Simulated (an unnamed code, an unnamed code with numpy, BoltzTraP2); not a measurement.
# CsKCl2 (invented, CuAu-ordered zincblende type): band edges, effective masses and transport, part 2 of 3

Aim: where do the bands of CsKCl2 (invented, CuAu-ordered zincblende type) have their extrema, how heavy are electrons and holes, and what Seebeck coefficient follows?

unnamed code; DFT PBE, scalar-relativistic, plane waves, PAW.

So far, gap on the ground-state mesh (eV): step 2 (a first look on a coarse mesh) 4.29; step 3 (relaxation) 4.29; step 4 (tight relaxation) 4.30. The relaxed cell has a = 5.254, c = 7.444 Å (conventional setting).

### 5. Band mesh and path

Transport needs the bands over the whole zone. They are solved at fixed density on 12×12×8 points, with empty bands.

The input, input.yaml:

```yaml
crystal:
  lattice:
    - [5.2544701174, 0.0, 0.0]
    - [0.0, 5.2544701174, 0.0]
    - [0.0, 0.0, 7.4438746759]
  atoms:
    - { symbol: K, position: [0.0, 0.0, 0.0] }
    - { symbol: Cs, position: [0.5, 0.5, 0.5] }
    - { symbol: Cl, position: [0.0, 0.5, 0.2189097041] }
    - { symbol: Cl, position: [0.5, 0.0, 0.7810902959] }
kpoints:
  mp_grid: { grid: [6, 6, 4] }
  band_path:
    path:
      - [[0.0, 0.0, 0.0], [0.0, 0.5, 0.0], [0.5, 0.5, 0.0], [0.0, 0.0, 0.0], [0.0, 0.0, 0.5], [0.0, 0.5, 0.5], [0.5, 0.5, 0.5], [0.0, 0.0, 0.5]]
      - [[0.0, 0.5, 0.0], [0.0, 0.5, 0.5]]
      - [[0.5, 0.5, 0.0], [0.5, 0.5, 0.5]]
    npoints: 8
hamiltonian:
  xc: pbe
scf:
  occupations: { method: gaussian, width: 0.01 }
  n_extra_bands: 10
output:
  eigenvalues: true
  boltztrap: { nscf_kmesh: [12, 12, 8] }
checkpoint:
  read: start.run
  write: ck
  compress: false
  write_wavefunctions: false
  write_every: 100000
```

Launch:

```
dft run input.yaml --threads 2 --pin off --max-ram 5120MiB --backend cpu --events-out ev --progress --plain --runs-dir out
```

Numbers of over 12 decimals in the logs are rounded to 6 here.

The log of the run:

```text
Warning: checkpoint.read: basis.xc_grid differs: saved 2, current 1 (points along each axis for each point of the dense box; where the key is left out runs that use forces, runs that use the stress, dielectric runs by a finite field, finite-displacement phonons, runs of phonons.displacement_patterns under a GGA or a meta-GGA, phonons by method: dfpt, dielectric runs by the response, runs on support functions, runs on [...]
[...]
Crystal: 4 atoms, lattice volume = 205.521 Å³
Basis set: ecut = 420 eV, 4033 PW (Γ)
Bands: 26, of which v1, the nominal top of the filled ones, is band 16 counted from 1 (15 counted from 0)
Symmetry: 8 space group operations
[...]
k-points: 30 of 144 (time reversal used)
[...]
SCF iter   3: F=-9375.068090 eV  HF=-9375.068090 eV  |F-HF|=1.40e-10  |Δ(HF+E_count)|=  3.62e-10  Δρ=1.47e-7  dr2=5.20e-11  ethr=1.00e-12  ⟨swp⟩=1.0  Hψ=1839  notcnv=0
SCF 1 converged in 3 iterations: F = -9375.068090 eV  dr2 = 5.20e-11
[...]
NSCF: frozen V_eff on 75 k-points
[...]
SCF converged after 3 iterations
Free energy (F): -9375.068090 eV
[...]
Internal energy: -9375.068090 eV  (E = F + TS)
E sigma→0 (E₀):  -9375.068090 eV
Fermi energy:    1.352305 eV
[...]
--- Band table (eV; the first three rows and the last of 30) ---
  k-point 0: bands = [... 12 lower, -1.1273, -1.0867, -0.9698, -0.9698, 3.4997, 5.2245, 5.7043, 7.3725, ... 6 higher]
  k-point 1: bands = [... 12 lower, -1.1321, -1.1321, -0.9666, -0.9666, 3.7877, 5.2048, 5.6752, 6.8968, ... 6 higher]
  k-point 2: bands = [... 12 lower, -1.1366, -1.1366, -0.9635, -0.9635, 4.3653, 4.7327, 5.9600, 6.1569, ... 6 higher]
  k-point 29: bands = [... 12 lower, -1.1106, -0.9817, -0.9697, -0.9697, 5.2889, 5.3814, 5.3814, 6.5893, ... 6 higher]
```

It took 24 s on 2 threads of Intel Xeon Platinum 8488C (Sapphire Rapids), shared host; peak memory 0.7 GiB; 48 s of CPU time.

This step gave:

```yaml
free_energy: -9375.0681 eV
direct_gap_on_the_ground_state_mesh: 4.469 eV
```

Electronic bands along the path, in eV, zero at the Fermi level of the run; v1 is the highest filled band, c1 the lowest empty one:

| point | v4 | v3 | v2 | v1 | c1 | c2 | c3 | c4 |
| --- | --- | --- | --- | --- | --- | --- | --- | --- |
| Γ | -2.48 | -2.44 | -2.32 | -2.32 | 2.15 | 3.87 | 4.35 | 6.02 |
| halfway | -2.47 | -2.41 | -2.36 | -2.33 | 2.71 | 3.97 | 4.54 | 5.51 |
| X | -2.46 | -2.42 | -2.36 | -2.34 | 3.73 | 3.87 | 4.96 | 5.06 |
| halfway | -2.48 | -2.40 | -2.35 | -2.21 | 3.96 | 3.97 | 4.32 | 4.86 |
| M | -2.47 | -2.33 | -2.33 | -2.15 | 3.94 | 4.05 | 4.05 | 5.14 |
| halfway | -2.48 | -2.46 | -2.37 | -2.24 | 3.22 | 4.02 | 4.53 | 4.74 |
| Γ | -2.48 | -2.44 | -2.32 | -2.32 | 2.15 | 3.87 | 4.35 | 6.02 |
| halfway | -2.48 | -2.48 | -2.32 | -2.32 | 2.44 | 3.85 | 4.32 | 5.54 |
| Z | -2.49 | -2.49 | -2.32 | -2.32 | 3.01 | 3.38 | 4.61 | 4.80 |
| halfway | -2.48 | -2.47 | -2.33 | -2.31 | 3.40 | 3.66 | 4.92 | 5.03 |
| R | -2.46 | -2.40 | -2.35 | -2.29 | 4.18 | 4.24 | 4.46 | 4.93 |
| halfway | -2.52 | -2.37 | -2.36 | -2.29 | 4.07 | 4.17 | 4.25 | 5.27 |
| A | -2.46 | -2.33 | -2.32 | -2.32 | 3.94 | 4.03 | 4.03 | 5.24 |
| halfway | -2.48 | -2.48 | -2.33 | -2.31 | 3.69 | 3.85 | 4.81 | 5.29 |
| Z | -2.49 | -2.49 | -2.32 | -2.32 | 3.01 | 3.38 | 4.61 | 4.80 |
| jump to X | -2.46 | -2.42 | -2.36 | -2.34 | 3.73 | 3.87 | 4.96 | 5.06 |
| halfway | -2.46 | -2.38 | -2.34 | -2.34 | 3.92 | 3.98 | 4.77 | 4.99 |
| R | -2.46 | -2.40 | -2.35 | -2.29 | 4.18 | 4.24 | 4.46 | 4.93 |
| jump to M | -2.47 | -2.33 | -2.33 | -2.15 | 3.94 | 4.05 | 4.05 | 5.14 |
| halfway | -2.50 | -2.33 | -2.33 | -2.21 | 3.94 | 4.04 | 4.04 | 5.18 |
| A | -2.46 | -2.33 | -2.32 | -2.32 | 3.94 | 4.03 | 4.03 | 5.24 |

The path shows an indirect gap of 4.29 eV (valence top at M, conduction bottom at Γ). The least direct gap is 4.47 eV.

### 6. Curvature at the band edges

Central differences along 13 directions give the curvature at each extremum. Two step lengths are used, which the caption names.

input.yaml, the sections that differ from step 5:

```yaml
kpoints:
  mp_grid: { grid: [6, 6, 4] }
output:
  eigenvalues: true
  eigenstates:
    kpoints:
      - [0.0, 0.0, 0.0]
      - [0.006690199, 0.0, 0.0]
      - [0.0, 0.006690199, 0.0]
      - [0.0, 0.0, 0.009477836]
      - [0.004730685, 0.004730685, 0.0]
      - [0.004730685, -0.004730685, 0.0]
      - [0.004730685, 0.0, 0.006701842]
      - [0.004730685, 0.0, -0.006701842]
      [... 98 more points cut here ...]
# crystal, hamiltonian, scf, checkpoint: as in step 5
```

The log of the run:

```text
[...]
Crystal: 4 atoms, lattice volume = 205.521 Å³
Basis set: ecut = 420 eV, 4033 PW (Γ)
Bands: 26, of which v1, the nominal top of the filled ones, is band 16 counted from 1 (15 counted from 0)
Symmetry: 8 space group operations
[...]
k-points: 30 of 144 (time reversal used)
[...]
SCF iter   3: F=-9375.068090 eV  HF=-9375.068090 eV  |F-HF|=1.40e-10  |Δ(HF+E_count)|=  3.62e-10  Δρ=1.47e-7  dr2=5.20e-11  ethr=1.00e-12  ⟨swp⟩=1.0  Hψ=1839  notcnv=0
SCF 1 converged in 3 iterations: F = -9375.068090 eV  dr2 = 5.20e-11
[...]
SCF converged after 3 iterations
Free energy (F): -9375.068090 eV
[...]
Internal energy: -9375.068090 eV  (E = F + TS)
E sigma→0 (E₀):  -9375.068090 eV
Fermi energy:    1.352305 eV
[...]
--- Band table (eV; the first three rows and the last of 30) ---
  k-point 0: bands = [... 12 lower, -1.1273, -1.0867, -0.9698, -0.9698, 3.4997, 5.2245, 5.7043, 7.3725, ... 6 higher]
  k-point 1: bands = [... 12 lower, -1.1321, -1.1321, -0.9666, -0.9666, 3.7877, 5.2048, 5.6752, 6.8968, ... 6 higher]
  k-point 2: bands = [... 12 lower, -1.1366, -1.1366, -0.9635, -0.9635, 4.3653, 4.7327, 5.9600, 6.1569, ... 6 higher]
  k-point 29: bands = [... 12 lower, -1.1106, -0.9817, -0.9697, -0.9697, 5.2889, 5.3814, 5.3814, 6.5893, ... 6 higher]
```

Wall time 16 s (2 threads); peak memory 0.61 GiB.

Numbers from this step:

| Item | Value |
| --- | --- |
| gap | 4.295 eV |
| least direct gap at the extrema | 4.470 eV |

Principal masses from central differences at 0.008 and 0.03 1/Å; none where several bands meet, where no mass tensor could be fitted or where the gap at the point is too small for a parabola. Band extrema:

| band | point | k1 | k2 | k3 | valleys in the zone | degeneracy | E - E_VBM (eV) | direct gap there (eV) | m1 (m_e) | m2 (m_e) | m3 (m_e) | DOS mass of one valley (m_e) | conductivity mass (m_e) | non-parabolicity (1/eV) |
| --- | --- | --- | --- | --- | --- | --- | --- | --- | --- | --- | --- | --- | --- | --- |
| conduction | Γ | 0 | 0 | 0 | 1 | 1 | 4.295 | 4.47 | 0.541 | 0.541 | 0.562 | 0.548 | 0.548 | - |
| valence | M | -0.5 | -0.5 | 0 | 1 | 1 | 0 | 6.091 | 2.39 | 5.62 | 5.62 | 4.22 | 3.87 | - |

Cartesian directions of the cell. Directional masses, by row:

| band | point | branch from the edge | offset from the edge (eV) | m along 100 (m_e) | m along 010 (m_e) | m along 001 (m_e) | m along 110 (m_e) | m along 101 (m_e) | m along 011 (m_e) | m along 111 (m_e) |
| --- | --- | --- | --- | --- | --- | --- | --- | --- | --- | --- |
| conduction | Γ | 1 | 0 | 0.541 | 0.541 | 0.562 | 0.541 | 0.551 | 0.551 | 0.548 |
| valence | M | 1 | 0 | 5.61 | 5.61 | 2.39 | 5.62 | 3.35 | 3.35 | 3.88 |

The band alignment (eV, zero at the valence-band maximum):

|  | energy (eV) |
| --- | --- |
| conduction Γ | 4.29 |
| valence M | 0.00 |

The refined gap is 4.295 eV, within a few meV of the value on the ground-state mesh. Spin–orbit coupling is left out, and with these heavy atoms it can move the edges and change the masses.

### 7. Transport from the interpolated bands

The bands are interpolated by star functions and summed on a fine mesh. With rigid bands and one relaxation time τ, the Seebeck coefficient is free of τ and the conductivities scale with it.

This step: DFT PBE, scalar-relativistic, plane waves, PAW (unnamed code with numpy post-processing).

This step gave:

```yaml
hole_density_of_states_mass_at_300_k: 5.18 m_e, all valleys
electron_density_of_states_mass_at_300_k: 0.561 m_e, all valleys; rough where light
gap_used: 4.295 eV
```

Rigid bands, constant relaxation time; rows that the mesh does not resolve are left out; y agrees with x. Transport, by row, the first 40 of 48 rows:

| T (K) | doping (cm^-3, + holes) | mu - E_VBM (eV) | S x (uV/K) | S z (uV/K) | sigma/tau x (1/(Ω m s)) | sigma/tau z (1/(Ω m s)) | kappa_e/tau x (W/(m K s)) | kappa_e/tau z (W/(m K s)) | S² sigma/tau x (W/(m K² s)) | S² sigma/tau z (W/(m K² s)) | R_H, B along z (cm³/C) | Lorenz number (1e-8 V²/K²) | conductivity mass (m_e) | minority/majority carriers | mean S with tau ~ 1/DOS (uV/K) |
| --- | --- | --- | --- | --- | --- | --- | --- | --- | --- | --- | --- | --- | --- | --- | --- |
| 300 | -1.00e21 | 4.889 | -18.3 | -18.2 | 4.24e19 | 3.91e19 | 3.08e14 | 2.83e14 | 1.42e10 | 1.29e10 | -0.00624 | 2.42 | 0.683 | 2.20e-83 | -8.8 |
| 300 | -3.00e20 | 4.577 | -37.6 | -35.8 | 1.42e19 | 1.34e19 | 1.01e14 | 9.56e13 | 2.00e10 | 1.72e10 | -0.0208 | 2.38 | 0.608 | 1.20e-77 | -20.1 |
| 300 | -1.00e20 | 4.43 | -74.1 | -73.7 | 4.97e18 | 4.84e18 | 3.33e13 | 3.21e13 | 2.73e10 | 2.63e10 | -0.0625 | 2.23 | 0.572 | 1.10e-74 | -49 |
| 300 | -3.00e19 | 4.347 | -143 | -144 | 1.52e18 | 1.47e18 | 9.23e12 | 8.90e12 | 3.11e10 | 3.05e10 | -0.208 | 2.02 | 0.562 | 9.40e-73 | -110.6 |
| 300 | -1.00e19 | 4.302 | -225.3 | -226.6 | 5.11e17 | 4.92e17 | 2.91e12 | 2.80e12 | 2.59e10 | 2.52e10 | -0.622 | 1.9 | 0.558 | 1.60e-71 | -188.1 |
| 300 | -3.00e18 | 4.265 | -324.4 | -325.9 | 1.54e17 | 1.48e17 | 8.51e11 | 8.17e11 | 1.62e10 | 1.57e10 | -2.07 | 1.84 | 0.557 | 2.20e-70 | -284.5 |
| 300 | -1.00e18 | 4.235 | -417.7 | -419.3 | 5.13e16 | 4.91e16 | 2.81e11 | 2.70e11 | 8.95e9 | 8.64e9 | -6.21 | 1.83 | 0.557 | 2.10e-69 | -377 |
| 300 | -1.00e17 | 4.175 | -615.5 | -617.2 | 5.13e15 | 4.91e15 | 2.80e10 | 2.69e10 | 1.94e9 | 1.87e9 | -62 | 1.82 | 0.557 | 2.20e-67 | -574.4 |
| 300 | 1.00e17 | 0.2066 | 900.5 | 875.9 | 3.56e14 | 7.23e14 | 1.84e9 | 2.51e9 | 2.89e8 | 5.55e8 | 63.6 | 1.44 | 5.89 | 2.20e-67 | 823.8 |
| 300 | 1.00e18 | 0.147 | 702.1 | 677.5 | 3.56e15 | 7.23e15 | 1.84e10 | 2.51e10 | 1.76e9 | 3.32e9 | 6.36 | 1.44 | 5.89 | 2.20e-69 | 625.4 |
| 300 | 3.00e18 | 0.1186 | 607.5 | 582.9 | 1.07e16 | 2.17e16 | 5.52e10 | 7.53e10 | 3.94e9 | 7.36e9 | 2.12 | 1.44 | 5.89 | 2.40e-70 | 530.9 |
| 300 | 1.00e19 | 0.0873 | 504.1 | 479.3 | 3.56e16 | 7.21e16 | 1.84e11 | 2.51e11 | 9.03e9 | 1.66e10 | 0.635 | 1.44 | 5.91 | 2.20e-71 | 427.4 |
| 300 | 3.00e19 | 0.0584 | 410.2 | 385.2 | 1.06e17 | 2.15e17 | 5.50e11 | 7.47e11 | 1.79e10 | 3.18e10 | 0.212 | 1.44 | 5.94 | 2.40e-72 | 333.4 |
| 300 | 1.00e20 | 0.0255 | 309.4 | 283.2 | 3.48e17 | 6.98e17 | 1.82e12 | 2.44e12 | 3.33e10 | 5.60e10 | 0.0634 | 1.45 | 6.06 | 2.00e-73 | 232.1 |
| 300 | 3.00e20 | -0.0074 | 222.3 | 193.2 | 1.00e18 | 1.95e18 | 5.31e12 | 6.85e12 | 4.95e10 | 7.27e10 | 0.021 | 1.47 | 6.42 | 1.90e-74 | 143.5 |
| 300 | 1.00e21 | -0.0514 | 140 | 101.3 | 2.91e18 | 5.11e18 | 1.59e13 | 1.82e13 | 5.71e10 | 5.25e10 | 0.00617 | 1.52 | 7.73 | 1.00e-75 | 54.7 |
| 600 | -1.00e21 | 4.885 | -36 | -34.1 | 4.21e19 | 3.87e19 | 5.99e14 | 5.33e14 | 5.46e10 | 4.50e10 | -0.00625 | 2.35 | 0.688 | 1.30e-41 | -16.8 |
| 600 | -3.00e20 | 4.569 | -73.6 | -71.1 | 1.40e19 | 1.32e19 | 1.89e14 | 1.78e14 | 7.58e10 | 6.70e10 | -0.0208 | 2.24 | 0.615 | 1.90e-38 | -43.4 |
| 600 | -1.00e20 | 4.415 | -132.9 | -131.2 | 4.89e18 | 4.72e18 | 6.02e13 | 5.70e13 | 8.63e10 | 8.12e10 | -0.0625 | 2.04 | 0.583 | 1.10e-36 | -95.4 |
| 600 | -3.00e19 | 4.313 | -220.6 | -219.9 | 1.49e18 | 1.44e18 | 1.71e13 | 1.62e13 | 7.26e10 | 6.98e10 | -0.208 | 1.9 | 0.573 | 2.70e-35 | -178.9 |
| 600 | -1.00e19 | 4.244 | -310.2 | -310 | 5.00e17 | 4.83e17 | 5.58e12 | 5.28e12 | 4.81e10 | 4.64e10 | -0.624 | 1.85 | 0.57 | 3.10e-34 | -266.9 |
| 600 | -3.00e18 | 4.178 | -412.1 | -412 | 1.50e17 | 1.45e17 | 1.66e12 | 1.57e12 | 2.55e10 | 2.46e10 | -2.08 | 1.83 | 0.569 | 3.70e-33 | -368.1 |
| 600 | -1.00e18 | 4.12 | -506.3 | -506.2 | 5.02e16 | 4.84e16 | 5.51e11 | 5.22e11 | 1.29e10 | 1.24e10 | -6.24 | 1.82 | 0.569 | 3.40e-32 | -462 |
| 600 | -1.00e17 | 4 | -704.5 | -704.4 | 5.02e15 | 4.84e15 | 5.51e10 | 5.22e10 | 2.49e9 | 2.40e9 | -62.4 | 1.82 | 0.569 | 3.40e-30 | -660.1 |
| 600 | 1.00e17 | 0.4923 | 1009 | 965.9 | 1.97e14 | 2.98e14 | 1.35e9 | 1.40e9 | 2.01e8 | 2.78e8 | 74.9 | 0.988 | 12.2 | 3.40e-30 | 924.6 |
| 600 | 1.00e18 | 0.3733 | 810.7 | 767.5 | 1.97e15 | 2.98e15 | 1.35e10 | 1.40e10 | 1.30e9 | 1.76e9 | 7.49 | 0.988 | 12.2 | 3.40e-32 | 726.2 |
| 600 | 3.00e18 | 0.3165 | 716.1 | 672.8 | 5.91e15 | 8.95e15 | 4.05e10 | 4.20e10 | 3.03e9 | 4.05e9 | 2.5 | 0.988 | 12.2 | 3.80e-33 | 631.5 |
| 600 | 1.00e19 | 0.2541 | 612.4 | 569.1 | 1.97e16 | 2.98e16 | 1.35e11 | 1.40e11 | 7.38e9 | 9.64e9 | 0.748 | 0.988 | 12.2 | 3.40e-34 | 527.8 |
| 600 | 3.00e19 | 0.1972 | 517.9 | 474.6 | 5.89e16 | 8.89e16 | 4.04e11 | 4.19e11 | 1.58e10 | 2.00e10 | 0.249 | 0.989 | 12.3 | 3.80e-35 | 433.3 |
| 600 | 1.00e20 | 0.1344 | 414.9 | 371.3 | 1.95e17 | 2.92e17 | 1.34e12 | 1.39e12 | 3.35e10 | 4.02e10 | 0.0747 | 0.993 | 12.4 | 3.40e-36 | 330 |
| 600 | 3.00e20 | 0.076 | 322.1 | 277.8 | 5.70e17 | 8.38e17 | 3.91e12 | 4.07e12 | 5.91e10 | 6.46e10 | 0.0248 | 1 | 12.8 | 3.70e-37 | 236.6 |
| 600 | 1.00e21 | 0.0087 | 224.2 | 177.9 | 1.75e18 | 2.42e18 | 1.21e13 | 1.27e13 | 8.81e10 | 7.64e10 | 0.00727 | 1.04 | 14.3 | 3.00e-38 | 136.8 |
| 900 | -1.00e21 | 4.877 | -53.2 | -46.9 | 4.17e19 | 3.78e19 | 8.58e14 | 7.12e14 | 1.18e11 | 8.30e10 | -0.00626 | 2.23 | 0.697 | 1.60e-27 | -24.3 |
| 900 | -3.00e20 | 4.555 | -105.6 | -102.6 | 1.38e19 | 1.30e19 | 2.65e14 | 2.45e14 | 1.54e11 | 1.37e11 | -0.0208 | 2.12 | 0.624 | 3.40e-25 | -67.1 |
| 900 | -1.00e20 | 4.387 | -176.7 | -174.1 | 4.79e18 | 4.58e18 | 8.50e13 | 7.93e13 | 1.50e11 | 1.39e11 | -0.0626 | 1.95 | 0.597 | 9.00e-24 | -132.5 |
| 900 | -3.00e19 | 4.261 | -270.7 | -268.7 | 1.46e18 | 1.40e18 | 2.47e13 | 2.31e13 | 1.07e11 | 1.01e11 | -0.208 | 1.86 | 0.587 | 1.50e-22 | -224 |
| 900 | -1.00e19 | 4.166 | -362.5 | -360.6 | 4.89e17 | 4.69e17 | 8.14e12 | 7.60e12 | 6.42e10 | 6.10e10 | -0.625 | 1.83 | 0.584 | 1.50e-21 | -314.8 |
| 900 | -3.00e18 | 4.07 | -465.2 | -463.4 | 1.47e17 | 1.41e17 | 2.43e12 | 2.27e12 | 3.18e10 | 3.03e10 | -2.08 | 1.82 | 0.583 | 1.80e-20 | -417.2 |
| 900 | -1.00e18 | 3.983 | -559.6 | -557.8 | 4.90e16 | 4.70e16 | 8.10e11 | 7.56e11 | 1.53e10 | 1.46e10 | -6.25 | 1.82 | 0.583 | 1.60e-19 | -511.5 |
| 900 | -1.00e17 | 3.804 | -757.9 | -756.1 | 4.90e15 | 4.70e15 | 8.09e10 | 7.55e10 | 2.81e9 | 2.69e9 | -62.5 | 1.82 | 0.583 | 1.60e-17 | -709.7 |

Mean of the diagonal. Seebeck coefficient against p-type doping:

| p-type doping (cm^-3) | 300 K (μV/K) | 600 K (μV/K) | 900 K (μV/K) |
| --- | --- | --- | --- |
| 1.0e17 | 892 | 995 | 1047 |
| 1.0e18 | 694 | 796 | 849 |
| 3.0e18 | 599 | 702 | 754 |
| 1.0e19 | 496 | 598 | 650 |
| 3.0e19 | 402 | 504 | 556 |
| 1.0e20 | 301 | 400 | 452 |
| 3.0e20 | 213 | 307 | 358 |
| 1.0e21 | 127 | 209 | 256 |

The density of states has structure finer than the step of the table below, so its rows give means over 0.2 eV, whole bins alone (the curve runs from -1.5 to 5.78 eV). Peaks (eV: height): -0.50: 22.1, -0.34: 52.9, -0.18: 37.8.

Density of states against energy, zero at the valence-band maximum; means over each step:

| energy (eV) | density of states (states/eV/cell) |
| --- | --- |
| -0.8 | 0 |
| -0.6 | 6.25 |
| -0.4 | 26.1 |
| -0.2 | 25.6 |
| 0.0 | 2.05 |
| 0.2 | 0 |
| 0.4 | 0 |
| 0.6 | 0 |
| 0.8 | 0 |
| 1.0 | 0 |
| 1.2 | 0 |
| 1.4 | 0 |
| 1.6 | 0 |
| 1.8 | 0 |
| 2.0 | 0 |
| 2.2 | 0 |
| 2.4 | 0 |
| 2.6 | 0 |
| 2.8 | 0 |
| 3.0 | 0 |
| 3.2 | 0 |
| 3.4 | 0 |
| 3.6 | 0 |
| 3.8 | 0 |
| 4.0 | 0 |
| 4.2 | 0.00380 |
| 4.4 | 0.181 |
| 4.6 | 0.360 |
| 4.8 | 0.512 |
| 5.0 | 0.662 |
| 5.2 | 0.871 |
| 5.4 | 1.00 |
| 5.6 | 1.29 |

Settings: bands on 12×12×8 points, 927 star functions (5 a point), sums on 70×70×50; no shift of the gap.

The thermal density-of-states mass of electrons, 0.56 mₑ, agrees with 0.55 mₑ from the curvature and the valley count.

(Continued in part 3 of 3.)

[Launcher and loader lines and one remark on files are left out of these logs.]

[Logs are printed without paths, hosts, clocks, repeated set-up lines and the standing remarks that a program may print on its own settings, such as how far it seeks lower states.]

[Hosts, paths, dates, database ids (printed as entryN), source tags and the programs' standing remarks are cut or masked in the printed files.]
